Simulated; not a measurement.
# Screened interactions in ReS2 (1T sheet)

How strongly is the local Coulomb interaction screened in ReS2 (1T sheet)?

Method: non-magnetic PBE, then constrained RPA, plane waves, PAW.

## (1) Starting point

The cell holds 3 atoms: 1 Re and 2 S. Its edges and angles: a = 3.103 Å, b = 3.103 Å, c = 29.617 Å, α = 90.0°, β = 90.0°, γ = 120.0°. Vacuum lies along c.

The structure was relaxed with PBE. The structure was generated from a model, not taken from a measurement. The runs that relaxed it are not among those shown. The program's search for lower electronic states was switched off, so nothing shows that the state found is the lowest. Spin-orbit coupling is left out unless a step names it. The default PAW set here is soft_2. Its files were made with PBE. The Coulomb interaction is cut off across the vacuum.

## (2) PBE bands and orbital weights

This step: DFT, PBE, plane waves, PAW.

input.yaml reads:

```yaml
crystal:
  lattice:
    - [0.0, 2.19441384, 2.19441384]
    - [2.19441384, -2.19441384, 0.0]
    - [17.09949059, 17.09949059, -17.09949059]
  atoms:
    - { symbol: Re, position: [0.0, 0.0, 0.3192165679] }
    - { symbol: S, position: [0.3333333333, 0.6666666667, 0.3742460389] }
    - { symbol: S, position: [0.6666666667, 0.3333333333, 0.2641870969] }
  periodic: [true, true, false]
kpoints:
  mp_grid: { grid: [12, 12, 1] }
  band_path:
    path:
      - [0.0, 0.0, 0.0]
      - [0.5, 0.0, 0.0]
      - [0.33333333, 0.33333333, 0.0]
      - [0.0, 0.0, 0.0]
    npoints: 10
hamiltonian:
  xc: pbe
scf:
  occupations: { method: gaussian, width: 0.08 }
  n_extra_bands: 19
  max_iter: 150
  lower_state_search: "off"
output:
  eigenvalues: true
  forces: true
  stress: true
  fatbands: true
  write_density: true
  write_potential: true
  elf: true
  volumetric_format: npy
```

Started as:

```sh
> dft run input.yaml --threads 8 --pin off --max-ram 14745MiB --backend cpu --events-out ev --progress --plain --runs-dir out
```

Numbers of over 12 decimals in the logs are rounded to 6 here.

What it wrote:

```text
scf.n_extra_bands = 19 over 14 filled bands (N_el = 27.0): the run solves 33 bands
Engine: dft, aarch64-unknown-linux-gnu
Pseudopotentials: kind: paw
Pseudopotential: Re, paw, valence charge 15, recommended cutoff 420 eV (normal), Re.paw
Pseudopotential: S, paw, valence charge 6, recommended cutoff 420 eV (normal), S.paw
Functional definition: PBE
  parameter kappa = 0.804
  parameter beta = 0.066725
  exchange = pbe_x(kappa = kappa, mu = beta*pi^2/3)
  correlation = pbe_c(beta = beta)
Crystal: 3 atoms, lattice volume = 247.025 Å³
Basis set: ecut = 420 eV, 4779 PW (Γ), exchange–correlation on 48×48×400 points (8 copies of the dense FFT grid, shifted against one another)
Bands: 33, of which v1, the nominal top of the filled ones, is band 14 counted from 1 (13 counted from 0)
Symmetry: 12 space group operations
Space group: P-3m1 (ITA 164), of the structure as read, at distance tolerance 6.3e-5 Å
k-points: 19 of 144
Non-local potential: Re, projectors of the file, l = 0: 3, l = 1: 2, l = 2: 2, l = 3: 1
Non-local potential: S, projectors of the file, l = 0: 2, l = 1: 2, l = 2: 2
PAW form: soft (Blöchl's): semilocal exchange-correlation on the pseudo side does not see the compensation charge
PAW one-centre angular grid: Re, 590 points (default); XC on 64 Gauss nodes
PAW one-centre angular grid: S, 110 points (default); XC on 64 Gauss nodes
Initial density: superposition of atomic densities (neutral atoms: chi_scale 0, normalization atom), corrected by the library's trained network
Initial wavefunctions: pseudopotential atomic-orbital guess
Functional: x = pbe(κ = 0.804, μ = 0.219515), c = pbe(β = 0.066725)
SCF iter   1: F=—  HF=-12672.848856 eV  |F-HF|=—  |Δ(HF+E_count)|=         —  Δρ=5.36e-3  dr2=1.97e-1  ethr=1.77e-3  ⟨swp⟩=12.7  Hψ=5536  notcnv=0  defer=141
preconditioner: auto → LDOS  [metal: Δε(μ)=0.058 eV  Ē_g=14.103 eV  σ=0.080 eV  W_gap=0.36  n_scr=16 (ndim 8)  ℏωp=10.3 eV  f_vac=0.755  D(μ)=2.10/eV (n_scr^D=10)  β→1.0]
SCF iter   2: F=—  HF=-12672.824175 eV  |F-HF|=—  |Δ(HF+E_count)|=   2.47e-2  Δρ=1.55e-3  dr2=3.03e-3  ethr=7.30e-4  ⟨swp⟩=2.5  Hψ=940  notcnv=0  defer=249
SCF iter   3: F=—  HF=-12672.826155 eV  |F-HF|=—  |Δ(HF+E_count)|=   1.98e-3  Δρ=4.40e-4  dr2=1.16e-3  ethr=1.12e-5  ⟨swp⟩=3.5  Hψ=948  notcnv=0  defer=249
SCF iter   4: F=—  HF=-12672.825938 eV  |F-HF|=—  |Δ(HF+E_count)|=   2.18e-4  Δρ=1.71e-4  dr2=8.28e-5  ethr=4.29e-6  ⟨swp⟩=3.1  Hψ=793  notcnv=0  defer=249
SCF iter   5: F=—  HF=-12672.825922 eV  |F-HF|=—  |Δ(HF+E_count)|=   1.56e-5  Δρ=3.34e-5  dr2=2.70e-6  ethr=3.07e-7  ⟨swp⟩=3.4  Hψ=881  notcnv=0  defer=249
SCF iter   6: F=-12672.825923 eV  HF=-12672.825923 eV  |F-HF|=1.37e-7  |Δ(HF+E_count)|=   1.09e-6  Δρ=5.87e-6  dr2=7.87e-8  ethr=3.70e-10  ⟨swp⟩=31.2  Hψ=9379  notcnv=0
SCF 1 converged in 6 iterations: F = -12672.825923 eV  dr2 = 7.87e-8
  greatest PAW one-centre occupation: 1.000 electrons in one spin orbital (limit 2), on the Re atom at site 0 (counted from 0), in its partial waves of l = 0
NSCF: frozen V_eff on 31 k-points
WARN: The input density's exchange-correlation potential varies sharply where the density is thin. Do not read a vacuum level from v_tot or v_xc, or from such a field of the output density. On a cell that repeats whose density bears no net charge and no dipole along the vacuum's axis use v_es (v_loc + v_h of the components); under efield.dipole_correction with no amplitude use v_es + v_field, which holds any external [...]
SCF converged after 6 iterations
Free energy (F): -12672.825923 eV
Harris-Foulkes:  -12672.825923 eV  (|F-HF|=1.37e-7)
Internal energy: -12672.818652 eV  (E = F + TS)
E sigma→0 (E₀):  -12672.822287 eV
Entropy (-TS):   -0.007272 eV (-2.424 meV/atom)
Fermi energy:    -5.026337 eV
--- Per-component energies (eV) ---
  E_band       = -670.518905
  E_kinetic    = 753.220909
  E_local      = -48982.932693  (includes V_loc(G=0)·N_el)
  E_nonlocal   = 106.700902
  E_hartree    = 24041.443042
  E_xc         = -597.120977
  E_vxc        = -477.666504  (∫ρ·V_xc dr)
  E_paw        = -9859.424552  (= ΣΔE_a)
  E_vpaw       = -152.756761  (= ΣTr[D̂ρ^β])
  E_aug_tail   = -0.000071  (compensation charges beyond the density's cutoff)
  E_ewald      = 21865.294788
  E_smearing   = -0.007272  (= −TS)
  E_closure    = 0.000000  (closes the sum)
  Σ components = -12672.825923   (vs F -12672.825923, Δ=0.00e0)
--- Forces (eV/Å), atoms counted from 1 ---
  atom   1  Re    -0.00000000     0.00000000     0.00000000
  atom   2  S      0.01120960     0.01120960    -0.01120960
  atom   3  S     -0.01120960    -0.01120960     0.01120960
  max |Σ_I F_I| component: 8.67e-18 eV/Å
--- 2D stress c σ (N/m, compression-positive) ---
       -0.149064       0.074532      -0.074532
        0.074532      -0.149064      -0.074532
       -0.074532      -0.074532      -0.149064
  P = ½ c Tr σ = -0.2236 N/m
--- Band table (eV; the first three rows and the last of 19) ---
  k-point 0: bands = [... 10 lower, -6.9473, -6.5717, -6.5717, -5.1116, -5.1116, -2.0021, -2.0021, -0.7059 (-0.7072°), ... 15 higher]
  k-point 1: bands = [... 10 lower, -7.1403, -6.8369, -6.8208, -5.1717, -4.8873, -2.4018, -2.0658, -0.5150 (-0.5167°), ... 15 higher]
  k-point 2: bands = [... 10 lower, -7.6803, -7.2239, -6.9279, -5.1771, -4.5956, -2.9509, -2.1383, -0.0587 (-0.0606°), ... 15 higher]
  k-point 18: bands = [... 10 lower, -9.4417, -9.3272, -5.1310, -5.1310, -4.6984, -2.0829, -2.0829, 0.1711, ... 15 higher]
  ° read free of the cell's end (the report's vacuum.weakly_bound_levels)
```

It took 3.3 s on 8 threads of Arm Neoverse V2, shared host; peak memory 0.75 GiB.

The column dr2 measures how far the density is from self-consistency, as an energy; F and HF (Harris–Foulkes) agree once it is small.

Electronic bands along the path, in eV, zero at the Fermi level:

```tsv
point	band 11	band 12	band 13	band 14	band 15	band 16	band 17	band 18
Γ	-1.92	-1.55	-1.55	-0.09	-0.09	3.02	3.02	4.32
halfway	-2.80	-2.28	-2.26	-0.01	0.54	2.20	2.93	5.57
M	-3.25	-2.97	-1.67	0.80	1.40	3.12	3.57	4.50
halfway	-4.24	-3.42	-1.22	0.62	1.08	2.25	3.59	5.62
K	-4.42	-4.30	-0.10	-0.10	0.33	2.94	2.94	5.20
halfway	-3.73	-2.49	-1.45	-0.37	0.74	1.95	3.05	5.99
Γ	-1.92	-1.55	-1.55	-0.09	-0.09	3.02	3.02	4.32
```

Of the projections kept (Re 5d, S 3p), the largest for each band there; the rest of the weight can lie on other orbitals:

```tsv
point	band 11	band 12	band 13	band 14	band 15	band 16	band 17	band 18
Γ	Re 5d 0.61	Re 5d 0.95	Re 5d 0.95	S 3p 0.98	S 3p 0.98	S 3p 0.69	S 3p 0.69	S 3p 0.05
M	S 3p 0.93	Re 5d 0.64	S 3p 0.97	Re 5d 1.00	Re 5d 0.75	S 3p 0.57	Re 5d 0.26	S 3p 0.03
K	S 3p 0.56	S 3p 0.97	Re 5d 0.60	Re 5d 0.60	Re 5d 0.79	Re 5d 0.46	Re 5d 0.46	S 3p 0.21
Γ	Re 5d 0.61	Re 5d 0.95	Re 5d 0.95	S 3p 0.98	S 3p 0.98	S 3p 0.69	S 3p 0.69	S 3p 0.05
```

Electrostatic potential energy in the ca plane at fractional y = 0.333, with atoms of S within 0.2 Å of it. With pseudopotentials it is smooth inside the atoms' cores, unlike the true potential.

Ten even steps from '0' (-32 eV) to '9' (0 eV), each cell a mean:
```
99999999999999999862236766788889999999999999
99999999999999999710004788899999999999999999
99999999999999999600002788899999999999999999
99999999999999999720004788889999999999999999
99999999999999999873247666788889999999999999
99999999999999999998887533576678999999999999
99999999999999999999886311465568999999999999
99999999999999999988777534676678999999999999
```
Columns run along c (16.0 Å, from fractional 0.02 to 0.56 of the cell; values clipped at the 3rd and 97th percentile), rows up along a (3.1 Å). Atoms in or near the plane, at fractional coordinates: S at (0.26, 0.67).

Valence density in the ca plane at fractional y = 0.333, with atoms of S within 0.2 Å of it. It is the smooth field of the valence electrons, not physical close to the nuclei.

Ten even steps from '0' (0.0 e/Å³) to '9' (1.1 e/Å³), each cell a mean:
```
00000000000000000147875333222210000000000000
00000000000000001389897321111100000000000000
00000000000000001496287321110000000000000000
00000000000000000389896322111100000000000000
00000000000000000136764333223211000000000000
00000000000000000012233576445531000000000000
00000000000000000001123698556642000000000000
00000000000000000012333566445431000000000000
```
Columns run along c (16.0 Å, from fractional 0.02 to 0.56 of the cell), rows up along a (3.1 Å). Atoms in or near the plane, at fractional coordinates: S at (0.26, 0.67).

## (3) Constrained RPA: Re t2g + anion p, bands v8 to c1, 6×6×1 mesh, medium accuracy

Constrained RPA screens the interaction with every transition except those inside the target bands, which a later many-body model would treat itself.

This step: constrained RPA on PBE, plane waves, PAW.

input.yaml, the sections that differ from step 2:

```yaml
kpoints:
  mp_grid: { grid: [12, 12, 1] }
output:
  crpa:
    kmesh: [6, 6, 1]
    target_bands: [v8, c1]
    projections:
      - { species: Re, l: d, shell: 5, orbitals: [dxz, dyz, dxy] }
      - { species: S, l: p, shell: 3 }
  local_orbitals:
    kmesh: [12, 12, 1]
    orbitals:
      - { species: Re, l: d, shell: 5, orbitals: [dxz, dyz, dxy] }
      - { species: S, l: p, shell: 3 }
    window: { bands: [v8, c1] }
    seedname: lo
# crystal, hamiltonian, scf: as in step 2
```

What it wrote:

```text
[...]
Crystal: 3 atoms, lattice volume = 247.025 Å³
Basis set: ecut = 420 eV, 4779 PW (Γ)
Bands: 33, of which v1, the nominal top of the filled ones, is band 14 counted from 1 (13 counted from 0)
Symmetry: 12 space group operations
[...]
k-points: 19 of 144
[...]
SCF iter   1: F=—  HF=-12672.848960 eV  |F-HF|=—  |Δ(HF+E_count)|=         —  Δρ=5.36e-3  dr2=1.97e-1  ethr=1.77e-3  ⟨swp⟩=12.7  Hψ=5534  notcnv=0  defer=140
[...]
SCF iter   6: F=-12672.826020 eV  HF=-12672.826020 eV  |F-HF|=3.48e-8  |Δ(HF+E_count)|=   8.98e-7  Δρ=5.86e-6  dr2=7.77e-8  ethr=3.70e-10  ⟨swp⟩=19.0  Hψ=6652  notcnv=0
SCF 1 converged in 6 iterations: F = -12672.826020 eV  dr2 = 7.77e-8
[...]
NSCF: frozen V_eff on 22 k-points
[...]
cRPA screening: q 1/36
cRPA screening: q 2/36
cRPA screening: q 6/36 (q-point 3)
cRPA screening: q 10/36 (q-point 4)
cRPA screening: q 12/36 (q-point 8)
cRPA screening: q 14/36 (q-point 9)
cRPA screening: q 18/36 (q-point 10)
cRPA screening: q 22/36 (q-point 11)
cRPA screening: q 26/36 (q-point 12)
cRPA screening: q 28/36 (q-point 15)
cRPA screening: q 30/36 (q-point 16)
cRPA screening: q 34/36 (q-point 17)
cRPA screening: q 36/36 (q-point 22)
SCF converged after 6 iterations
Free energy (F): -12672.826020 eV
[...]
Internal energy: -12672.818748 eV  (E = F + TS)
E sigma→0 (E₀):  -12672.822384 eV
Entropy (-TS):   -0.007272 eV (-2.424 meV/atom)
Fermi energy:    -5.026326 eV
[...]
--- Band table (eV; the first three rows and the last of 19) ---
  k-point 0: bands = [... 10 lower, -6.9473, -6.5717, -6.5717, -5.1116, -5.1116, -2.0021, -2.0021, -0.7051, ... 15 higher]
  k-point 1: bands = [... 10 lower, -7.1403, -6.8368, -6.8208, -5.1717, -4.8873, -2.4017, -2.0658, -0.5145, ... 15 higher]
  k-point 2: bands = [... 10 lower, -7.6803, -7.2239, -6.9279, -5.1771, -4.5956, -2.9508, -2.1383, -0.0584, ... 15 higher]
  k-point 18: bands = [... 10 lower, -9.4417, -9.3272, -5.1310, -5.1310, -4.6984, -2.0829, -2.0829, 0.1710, ... 15 higher]
  the weakly bound empty levels are not read free of the cell's end (no_gap_told)
--- cRPA (band scheme, projected local orbitals): target bands 7..15 (1-based), 9 Wannier function(s), 6×6×1 mesh, 30 bands' worth read of 35 solved, ecut_chi 136.0 eV, v(q+G=0) probe_charge, pair densities all_electron ---
  χ-basis size per q: N_G = 819..915
  window electrons = 15.0000, filled by tetrahedron_uncorrected; constrained ε̄⁻¹(q = 0, 0) head = 0.591237; min gauge Gram eig = 0.3055
  Kanamori averages over each shell's own Wannier functions (sites counted from 0, functions from 1):
  Each shell's averages of U are screened by what lies outside the whole window alone: parameters of one model of all the shells.
    Site 0, 5D, 3 of 5 d orbitals (Wannier functions 1, 2, 3; wannier90's mr 2, 3, 5):
      screened: U = 3.9818 eV, U' = 3.1579 eV, J = 0.3857 eV
      screened, to within: U = 6.2e-3 eV, U' = 6.2e-3 eV, J = 5.9e-4 eV
      bare: V = 13.1875 eV, V' = 12.0507 eV, J = 0.5359 eV
    Site 1, 3P, 3 of 3 p orbitals (Wannier functions 4, 5, 6; wannier90's mr 1, 2, 3):
      screened: U = 3.8634 eV, U' = 2.9692 eV, J = 0.3405 eV
      screened, to within: U = 6.1e-3 eV, U' = 6.1e-3 eV, J = 6.7e-4 eV
      bare: V = 11.4448 eV, V' = 9.9073 eV, J = 0.5660 eV
    Site 2, 3P, 3 of 3 p orbitals (Wannier functions 7, 8, 9; wannier90's mr 1, 2, 3):
      screened: U = 3.8634 eV, U' = 2.9692 eV, J = 0.3405 eV
      screened, to within: U = 6.1e-3 eV, U' = 6.1e-3 eV, J = 6.7e-4 eV
      bare: V = 11.4448 eV, V' = 9.9073 eV, J = 0.5660 eV
  Hermiticity witness max|P − P†| over intra, direct and exchange elements: 1.24e-14 eV (screened), 8.90e-16 eV (bare)
  Reality witness max|Im| over intra, direct and exchange elements: 6.30e-12 eV (screened), 1.77e-11 eV (bare)
```

Wall time 93 s (8 threads); peak memory 2.4 GiB.

Numbers from this step:

```
U                                                 : 3.982 eV
U prime (inter-orbital)                           : 3.158 eV
J                                                 : 0.3857 eV
bare V                                            : 13.19 eV
bare J                                            : 0.5359 eV
stated bound on U                                 : 0.006152 eV
U over bare V                                     : 0.3019
electrons in the window                           : 15.00
head of the constrained inverse dielectric matrix : 0.5912
least eigenvalue of the projection's overlap      : 0.3055
target functions                                  : 9
bands in the sums                                 : 30
r.m.s. miss of the model bands                    : 0.001866 eV
width of the target bands                         : 9.332 eV
weight of the projected orbitals in the window    : 0.9356
```

On the Re t2g shell, screening brings the on-site interaction from 13.2 eV down to U = 3.98 eV.

Kanamori averages over each shell's functions. Crpa shells, by row:

```tsv
site	element	shell	orbitals	U (eV)	U' (eV)	J (eV)	bare V (eV)	bare V' (eV)	bare J (eV)	bound on U (eV)
1	Re	5D	3	3.982	3.158	0.3857	13.19	12.05	0.5359	0.006152
2	S	3P	3	3.863	2.969	0.3405	11.44	9.907	0.566	0.006041
3	S	3P	3	3.863	2.969	0.3405	11.44	9.907	0.566	0.006041
```

Projected local orbitals of the target window. The electronic bands at the labelled points (eV, zero at the Fermi level; # counts the bands kept):

```tsv
point	#5	#6	#7	#8	#9
Γ	-1.92	-1.55	-1.55	-0.09	-0.09
halfway	-2.80	-2.28	-2.26	-0.01	0.54
M	-3.25	-2.97	-1.67	0.80	1.40
halfway	-4.24	-3.42	-1.22	0.62	1.08
K	-4.42	-4.30	-0.10	-0.10	0.33
halfway	-3.73	-2.49	-1.45	-0.37	0.74
Γ	-1.92	-1.55	-1.55	-0.09	-0.09
```

The same for Kohn-Sham, solved directly:

```tsv
point	#5	#6	#7	#8	#9
Γ	-1.92	-1.55	-1.55	-0.09	-0.09
M	-3.25	-2.97	-1.67	0.80	1.40
K	-4.42	-4.30	-0.10	-0.10	0.33
Γ	-1.92	-1.55	-1.55	-0.09	-0.09
```

The first set of electronic bands as a text plot (rows in eV):

```
    1.2 |                 **********         *******
    0.8 |               *********** **     **       **
    0.4 |     **********           ********           ***
    0.0 |*************                *****           ***********
   -0.4 |                               *  ***********
   -0.7 |                            ***       ***
   -1.1 |                          **             **
   -1.5 |***              *********                 *****    ****
   -1.9 |*********    ****                               ********
   -2.3 |   **********                                *******
   -2.7 |     ************                          **
   -3.1 |   **      **    ********                **     ****
   -3.5 |***  **      ******    *****          ***    ***    ****
   -3.9 |       ****              *  ***     **     *****
   -4.2 |*******    ********       *    *****     ****   ********
   -4.6 | **                *************  *********  ***    ***
   -5.0 |   **    **  ****                   *****         **
   -5.4 |     ****  **    ************            ****   **
   -5.8 |         ****      *******   **   **       *****
   -6.2 |             ******       *******************
   -6.6 |       ******                  *****  ***    ***
   -7.0 |     **      **             ***     **          **
   -7.3 |*****          **         **                      ******
   -7.7 |                 *********
         Γ                   M           K                      Γ
```

Onsite levels, by row:

```tsv
orbital	level less Fermi level (eV)
Re1 dxz	-1.996
Re1 dyz	-1.996
Re1 dxy	-1.996
S2 pz	-3.839
S2 px	-3.839
S2 py	-3.839
S3 pz	-3.839
S3 px	-3.839
S3 py	-3.839
```

Largest distinct elements between sites. Hoppings, by row:

```tsv
from	to	cell	distance (Å)	t (eV)
S3 px	Re1 dxz	0 0 0	2.422	-1.111
S3 pz	S2 pz	-1 -1 0	4.844	1.013
Re1 dxy	Re1 dxy	0 -1 0	3.103	-0.863
S2 pz	S2 px	-1 -1 0	3.103	0.3444
S2 px	S2 px	0 -1 0	3.103	0.325
Re1 dxz	Re1 dyz	0 -1 0	3.103	-0.3088
S3 py	S2 py	1 0 0	3.72	0.2672
S2 px	S2 py	0 -1 0	3.103	-0.244
Re1 dyz	Re1 dyz	0 -1 0	3.103	0.226
S3 px	Re1 dxz	1 1 0	2.422	0.1677
S2 py	S3 px	-1 0 0	3.72	-0.1613
S3 pz	S3 pz	0 1 0	3.103	-0.1114
```

(Continued in part 2 of 2.)

[Paths, hosts, dates, memory and timing lines, banners, echoed tables and standing remarks are left out of the program output.]

[Logs are printed without paths, hosts, clocks, repeated set-up lines and the standing remarks that a program may print on its own settings, such as how far it seeks lower states.]

[Runs of the session that timed out or met a known fault of the program may be left out.]

[Hosts, paths, dates, database ids (printed as entryN), source tags and the programs' standing remarks are cut or masked in the printed files.]
